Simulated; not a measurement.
**What GeCl2 (built on the sites of a database entry of GeI2) distorts into**

Wanted: the energy along a soft mode of GeCl2 (built on the sites of a database entry of GeI2) and the structure at the end.

Calculated with an electronic-structure code; DFT PBEsol, scalar-relativistic, plane waves, PAW.

This is a report of a sequence of runs, with most program output left out.

The structure was built from a prototype and need not be the compound's stable phase.

### 1. Set-up

It takes space group P-6m2 (No. 187, hexagonal). Conventional cell: a = 3.702 Å, b = 3.702 Å, c = 7.364 Å, α = 90.00°, β = 90.00°, γ = 120.00°. Ge has 6 Cl at 2.69 Å nearest. Nearest to Cl lie 3 Ge at 2.69 Å. Farther neighbours and most contacts between anions are not listed.

As a file:

```cif
data_structure
_symmetry_space_group_name_H-M 'P 1'
_symmetry_Int_Tables_number 1
_cell_length_a 3.7024
_cell_length_b 3.7024
_cell_length_c 7.3641
_cell_angle_alpha 90.000
_cell_angle_beta 90.000
_cell_angle_gamma 120.000
_cell_volume 87.42
loop_
_atom_site_label
_atom_site_type_symbol
_atom_site_fract_x
_atom_site_fract_y
_atom_site_fract_z
_atom_site_occupancy
Ge1 Ge 0.00000 0.00000 0.00000 1
Cl2 Cl 0.33333 0.66667 0.22155 1
Cl3 Cl 0.33333 0.66667 0.77845 1
```

### 2. The dispersion

The cell comes from relaxations at this level that are not shown. The mesh has a single point along some directions, so zone-edge points there are not solved. Linear response on a 3×3×1 q mesh gives force constants as far as a supercell of that size would, and the tensors from the zone-centre run are typed in so that the long-range dipole term is interpolated apart.

The input, input.yaml:

```yaml
crystal:
  lattice:
    - [3.7024191924, 3.0466e-06, 0.0]
    - [-1.8512122346, 3.2063875528, 0.0]
    - [0.0, 0.0, 7.3641441205]
  atoms:
    - { symbol: Ge, position: [0.0, 0.0, 0.0] }
    - { symbol: Cl, position: [0.3333333333, 0.6666666667, 0.2215511857] }
    - { symbol: Cl, position: [0.3333333333, 0.6666666667, 0.7784488143] }
kpoints:
  mp_grid: { grid: [6, 6, 4] }
hamiltonian:
  xc: pbesol
scf:
  occupations: { method: fixed }
output:
  eigenvalues: true
phonons:
  method: dfpt
  qmesh: [3, 3, 1]
  temperatures: { t_max: 1000, t_step: 50 }
  qpath:
    path:
      - [[0.0, 0.0, 0.0], [0.5, 0.0, 0.0], [0.33333333, 0.33333333, 0.0], [0.0, 0.0, 0.0], [0.0, 0.0, 0.5], [0.5, 0.0, 0.5], [0.33333333, 0.33333333, 0.5], [0.0, 0.0, 0.5]]
      - [[0.5, 0.0, 0.5], [0.5, 0.0, 0.0]]
      - [[0.33333333, 0.33333333, 0.5], [0.33333333, 0.33333333, 0.0]]
    npoints: 10
  non_analytic_term:
    high_frequency_dielectric_tensor: [[4.6112, 0.0, 0.0], [0.0, 4.6112, 0.0], [0.0, 0.0, 2.7411]]
    born_effective_charges:
      - { species: Ge, tensor: [[3.5502, 0.0, 0.0], [0.0, 3.5502, 0.0], [0.0, 0.0, 1.334]] }
      - { species: Cl, tensor: [[-1.7751, 0.0, 0.0], [0.0, -1.7751, 0.0], [0.0, 0.0, -0.667]] }
      - { species: Cl, tensor: [[-1.7751, 0.0, 0.0], [0.0, -1.7751, 0.0], [0.0, 0.0, -0.667]] }
    source: "zone-centre run at this cell"
```

Started as:

```sh
> dft run input.yaml --threads 4 --pin off --max-ram 7168MiB --backend cpu --events-out ev --progress --plain --runs-dir out
```

Elapsed: 53 s, on 4 threads of Arm Neoverse V1, shared host; peak memory 0.82 GiB.

Numbers from this step:

```yaml
gap_on_the_k_mesh: 2.638 eV
volume_per_atom: 29.14 Å³
sum_rule_residual_before_enforcement: 2.06e-4 eV/Å²
point_group: -6m2
highest_optical_mode_at_the_zone_centre_no_lo_to_term: 266.1 cm⁻¹
lowest_optical_zone_centre_mode: 82.32 cm⁻¹
lowest_mode_on_the_q_mesh_acoustic_modes_at_gamma_apart: -116.6 cm⁻¹
highest_frequency_at_a_solved_wavevector_no_lo_to_term_at_gamma: 266.1 cm⁻¹
```

Frequencies (cm⁻¹) solved at each irreducible wavevector; negative means imaginary. Frequencies by wavevector, by row:

| q in reciprocal lattice units | star | mode 1 | mode 2 | mode 3 | mode 4 | mode 5 | mode 6 | mode 7 | mode 8 | mode 9 |
| --- | --- | --- | --- | --- | --- | --- | --- | --- | --- | --- |
| 0 0 0 | 1 | 0 | 0 | 0 | 82.3 | 82.3 | 103.3 | 103.3 | 231.7 | 266.1 |
| 0 0.3333 0 | 6 | -43.6 | 12.6 | 65.7 | 77.1 | 109.6 | 119.3 | 196.9 | 198.5 | 230.8 |
| 0.3333 0.3333 0 | 2 | -116.6 | -40.4 | 58.6 | 114.8 | 127.3 | 150.7 | 172.7 | 179.6 | 220.9 |

Symmetry leaves 3 wavevectors to solve. The lowest mode among them, the acoustic zeros apart, lies at q = (0.333, 0.333, 0) and is imaginary, 116.6i cm⁻¹, so the energy falls along it.

### 3. The mode frozen in, largest atomic shift 0 Å

The mode followed lies at q = (0, 0.333, 0) with frequency 43.6i cm⁻¹, one of the unstable modes though not the softest. At small amplitude the distorted cell has space group no. 6 by a symmetry search on the positions. The undistorted cell that holds it gives the zero of energy on the same k mesh.

System of this step: GeCl2 (built on the sites of a database entry of GeI2). The structure is hexagonal, space group P-6m2 (No. 187). Conventional cell: a = 3.702 Å, b = 3.702 Å, c = 7.364 Å, α = 90.00°, β = 90.00°, γ = 120.00°. Ge has 6 Cl at 2.69 Å nearest. Nearest to Cl lie 3 Ge at 2.69 Å. Farther neighbours and most contacts between anions are not listed.

The input, input.yaml:

```yaml
crystal:
  lattice:
    - [-3.7024191924, -3.0466e-06, 0.0]
    - [0.0, 0.0, -7.3641441205]
    - [-1.851201681, -9.6191687515, 0.0]
  atoms:
    - { symbol: Ge, position: [0.3333333333, 0.0, 0.3333333333] }
    - { symbol: Ge, position: [0.0, 0.0, 0.0] }
    - { symbol: Ge, position: [0.6666666667, 0.0, 0.6666666667] }
    - { symbol: Cl, position: [0.7777777778, 0.7784488143, 0.4444444444] }
    - { symbol: Cl, position: [0.4444444444, 0.7784488143, 0.1111111111] }
    - { symbol: Cl, position: [0.1111111111, 0.7784488143, 0.7777777778] }
    - { symbol: Cl, position: [0.7777777778, 0.2215511857, 0.4444444444] }
    - { symbol: Cl, position: [0.4444444444, 0.2215511857, 0.1111111111] }
    - { symbol: Cl, position: [0.1111111111, 0.2215511857, 0.7777777778] }
kpoints:
  mp_grid: { grid: [6, 4, 6] }
hamiltonian:
  xc: pbesol
scf:
  occupations: { method: gaussian, width: 0.02 }
output:
  forces: true
  stress: true
  eigenvalues: true
```

Elapsed: 11 s, on 4 threads; peak memory 0.74 GiB; 44 s of CPU time.

This step gave:

- pressure: 7.59e-5 GPa
- gap on the k-mesh: 2.617 eV
- energy from the undistorted cell: 0 meV/atom

At this level the gap is 2.62 eV on the k-mesh of the self-consistent run, which can miss the band edges.

### 4. The mode frozen in, largest atomic shift 0.32 Å

The atoms are moved along the unstable eigenvector, the largest shift by 0.32 Å, with the cell fixed.

The input, input.yaml:

```yaml
crystal:
  lattice:
    - [-3.7024191924, -3.0466e-06, 0.0]
    - [0.0, 0.0, -7.3641441205]
    - [-1.851201681, -9.6191687515, 0.0]
  atoms:
    - { symbol: Ge, position: [0.3027502547, 0.0, 0.3333333333] }
    - { symbol: Ge, position: [0.0231665215, 0.0, 0.0] }
    - { symbol: Ge, position: [0.6740821144, 0.0, 0.6666666667] }
    - { symbol: Cl, position: [0.7652401916, 0.7784488143, 0.4444444444] }
    - { symbol: Cl, position: [0.3705516003, 0.7784488143, 0.1111111111] }
    - { symbol: Cl, position: [0.1975410866, 0.7784488143, 0.7777777778] }
    - { symbol: Cl, position: [0.7652401916, 0.2215511857, 0.4444444444] }
    - { symbol: Cl, position: [0.3705516003, 0.2215511857, 0.1111111111] }
    - { symbol: Cl, position: [0.1975410866, 0.2215511857, 0.7777777778] }
kpoints:
  mp_grid: { grid: [6, 4, 6] }
hamiltonian:
  xc: pbesol
scf:
  occupations: { method: gaussian, width: 0.02 }
output:
  forces: true
  stress: true
  eigenvalues: true
```

Elapsed: 17 s, on 4 threads; peak memory 0.89 GiB; 66 s of CPU time.

Numbers from this step:

* pressure: 0.5504 GPa
* gap on the k-mesh: 2.547 eV
* energy from the undistorted cell: -2.502 meV/atom

The energy, extrapolated to zero smearing, is -2.50 meV/atom against the undistorted cell.

The run ends at a pressure of 0.55 GPa, with forces up to 0.23 eV/Å.

### 5. Energy along the mode, all amplitudes (two of the runs are shown above)

An imaginary frequency means negative curvature, so the energy should fall and then rise again as anharmonic terms take over.

Numbers from this step:

```
depth at the lowest point sampled  : 2.502 meV/atom
largest atomic shift at that point : 0.32 Å
```

Table of energy from the parent by largest shift of an atom, one sign:

| largest shift of an atom, one sign (Å) | energy from the parent (meV/atom) |
| --- | --- |
| 0.000 | 0 |
| 0.040 | -0.086 |
| 0.080 | -0.334 |
| 0.140 | -0.945 |
| 0.220 | -1.92 |
| 0.320 | -2.50 |
| 0.450 | 0.372 |
| 0.600 | 13.8 |

Displacement at unit largest shift by atom:

| atom | x (Å) | y (Å) | z (Å) | size |
| --- | --- | --- | --- | --- |
| Ge1 | 0.35 | 0.00 | 0.00 | 0.35 |
| Ge2 | -0.27 | 0.00 | 0.00 | 0.27 |
| Ge3 | -0.09 | 0.00 | 0.00 | 0.09 |
| Cl4 | 0.14 | 0.00 | 0.00 | 0.14 |
| Cl5 | 0.85 | 0.00 | 0.00 | 0.85 |
| Cl6 | -1.00 | 0.00 | 0.00 | 1.00 |
| Cl7 | 0.14 | 0.00 | 0.00 | 0.14 |
| Cl8 | 0.85 | 0.00 | 0.00 | 0.85 |
| Cl9 | -1.00 | 0.00 | 0.00 | 1.00 |

The lowest of the steps tried is at 0.32 Å, 2.50 meV/atom below the parent; the bottom of the well need not coincide with a step.

### 6. Relaxation from the frozen mode

Starting from the lowest point found, all atoms and the cell are let go, so that strain and other modes of the same symmetry can join in.

Changes to input.yaml since step 4:

```diff
@@ -20,3 +20,3 @@
 scf:
-  occupations: { method: gaussian, width: 0.02 }
+  occupations: { method: fixed }
 output:
@@ -25 +25,6 @@
   eigenvalues: true
+relax:
+  adjacent_minimum: "off"
+  f_tol: 0.002
+  max_steps: 120
+  cell: { stress_tol: 0.03 }
```

Run time: 17 min. Hardware: 4 threads; peak memory 1.1 GiB; 67 min of CPU time.

The steps of the relaxation (22 of 42):

| step | energy less that of the first step (eV) | largest force component (eV/Å) | pressure (GPa) | volume (Å³) |
| --- | --- | --- | --- | --- |
| 1 | 0.0000 | 0.1790 | 0.55 | 262.27 |
| 3 | -0.0461 | 0.1646 | -0.27 | 268.15 |
| 5 | -0.0854 | 0.2133 | -0.20 | 268.03 |
| 7 | -0.1003 | 0.3101 | 0.05 | 269.78 |
| 9 | -0.1683 | 0.1313 | 0.18 | 276.18 |
| 11 | -0.0357 | 0.5911 | -1.29 | 293.65 |
| 13 | -0.1831 | 0.1292 | -0.16 | 277.35 |
| 15 | -0.1882 | 0.0203 | -0.02 | 278.77 |
| 17 | -0.1888 | 0.0091 | 0.00 | 277.66 |
| 19 | -0.1882 | 0.0519 | 0.04 | 276.12 |
| 21 | -0.1891 | 0.0146 | 0.03 | 277.03 |
| 22 | -0.1892 | 0.0023 | 0.00 | 276.86 |
| 24 | -0.1892 | 0.0033 | 0.00 | 276.69 |
| 26 | -0.1892 | 0.0011 | 0.00 | 276.62 |
| 28 | -0.1952 | 0.0070 | 0.03 | 276.99 |
| 30 | -0.1962 | 0.0144 | 0.02 | 278.70 |
| 32 | -0.1965 | 0.0102 | -0.01 | 280.50 |
| 34 | -0.1965 | 0.0282 | -0.01 | 282.27 |
| 36 | -0.1967 | 0.0214 | -0.05 | 281.99 |
| 38 | -0.1972 | 0.0024 | 0.00 | 280.01 |
| 40 | -0.1972 | 0.0032 | 0.01 | 280.01 |
| 42* | -0.1974 | 0.0011 | 0.00 | 279.94 |

Relaxation steps marked * repeat the geometry before them on a plane-wave basis chosen anew for their cell, so energy and pressure can jump there. Other such steps can lie between the rows shown. Relaxation steps 11, 13, 19, 21, 23, 25, 34 were tried and not accepted.

The run keeps the 2 symmetry operations that it works with, so distortions that break them were not tested.

| cell as run | before | after | change |
| --- | --- | --- | --- |
| a (Å) | 3.702 | 3.917 | +5.8 % |
| b (Å) | 7.364 | 7.304 | -0.8 % |
| c (Å) | 9.796 | 10.530 | +7.5 % |
| β (°) | 79.11 | 68.33 | -13.6 % |
| volume (Å³/atom) | 29.14 | 31.10 | +6.7 % |

The atoms that moved most (Å, as changes of fractional coordinates times the final cell):

| atom | dx | dy | dz | length |
| --- | --- | --- | --- | --- |
| Cl8 | 1.116 | -0.079 | 0.012 | 1.119 |
| Cl5 | 1.116 | -0.079 | -0.012 | 1.119 |
| Cl6 | -0.856 | -0.257 | -0.012 | 0.894 |
| Cl9 | -0.856 | -0.257 | 0.012 | 0.894 |
| Ge1 | 0.464 | 0.513 | 0.000 | 0.691 |
| Ge3 | -0.663 | 0.188 | 0.000 | 0.689 |
| Ge2 | 0.261 | 0.390 | 0.000 | 0.469 |
| Cl4 | -0.290 | -0.209 | -0.038 | 0.360 |

The relaxed structure:

```xyz
9
Lattice="-3.8987 -0.3769 0.0000 0.0000 0.0000 -7.3039 -2.9284 -10.1141 0.0000" Properties=species:S:1:pos:R:3 pbc="T T T"
Ge   -1.6929   -2.9728    0.0000
Ge    0.1704    0.3816    0.0000
Ge   -5.2434   -6.8089    0.0000
Cl   -4.5753   -4.9928   -5.7242
Cl   -0.6540   -1.3428   -5.6982
Cl   -3.9042   -8.1978   -5.6976
Cl   -4.5753   -4.9928   -1.5797
Cl   -0.6540   -1.3428   -1.6057
Cl   -3.9042   -8.1978   -1.6063
```

Numbers from this step:

```
pressure          : 0.002674 GPa
gap on the k-mesh : 2.696 eV
volume per atom   : 31.10 Å³
```

The distorted start has space group Pm; the relaxation ends in Pm.

### 7. The phases reached

The phases reached along the modes that were followed are set side by side.

Energies are those of the first relaxation, on the mesh of the frozen mode; space group, volume and gap are those of the last relaxation. Phases, by row:

| mode frozen in | space group | energy from parent (meV/atom) | volume (Å³/atom) | gap on mesh (eV) | lowest zone-centre optical mode (cm⁻¹) | largest shift (Å) |
| --- | --- | --- | --- | --- | --- | --- |
| parent | P-6m2 | 0 | 29.14 | 2.638 | – | – |
| q = (0.333, 0.333, 0), 117i cm⁻¹ | P-3m1 | -102.1 | 32.22 | 2.348 | – | 1.188 |
| q = (0, 0.333, 0), 44i cm⁻¹ | Pm | -24.44 | 31.1 | 2.696 | – | 1.405 |

### 8. Summary of results

| Property | Result |
| --- | --- |
| unstable mode of the parent | q = (0, 0.333, 0), 44i cm⁻¹ |
| depth at the lowest point sampled | 2.50 meV/atom |
| largest atomic shift at that point | 0.32 Å |
| space group reached (within 0.01 Å) | Pm |
| energy gained over the parent (first relaxation, on the mesh of the frozen mode) | 24.4 meV/atom |
| volume per atom, phase reached | 31.1 Å³ |
| gap on the k-mesh, phase reached | 2.70 eV |

Along this mode the structure falls into Pm, 24.4 meV/atom below the parent. At the parent's cell the well is 2.502 meV/atom deep on the steps tried, with its lowest point at a shift of 0.32 Å. Relaxing atoms and cell changes the gain by +21.93 meV/atom against the lowest step (energies at zero smearing). Most of the total comes from this relaxation. The modes of the phase reached were not computed on this path. Of the 2 patterns followed to their end from this parent, this one ends 77.7 meV/atom above the lowest, P-3m1. Each path keeps the symmetry of its pattern, so a lower phase may lie along a pattern not tried. The q mesh is too sparse to interpolate, so only the solved wavevectors are given. The program warns that the interpolation holds no quadrupole term, so branches close to Γ can be off in this crystal. The starting cell was built on a prototype and not taken from a measurement, so the phase need not exist.

[Logs are printed without paths, hosts, clocks, repeated set-up lines and the standing remarks that a program may print on its own settings, such as how far it seeks lower states.]

[Hosts, paths, dates, database ids (printed as entryN), source tags and the programs' standing remarks are cut or masked in the printed files.]
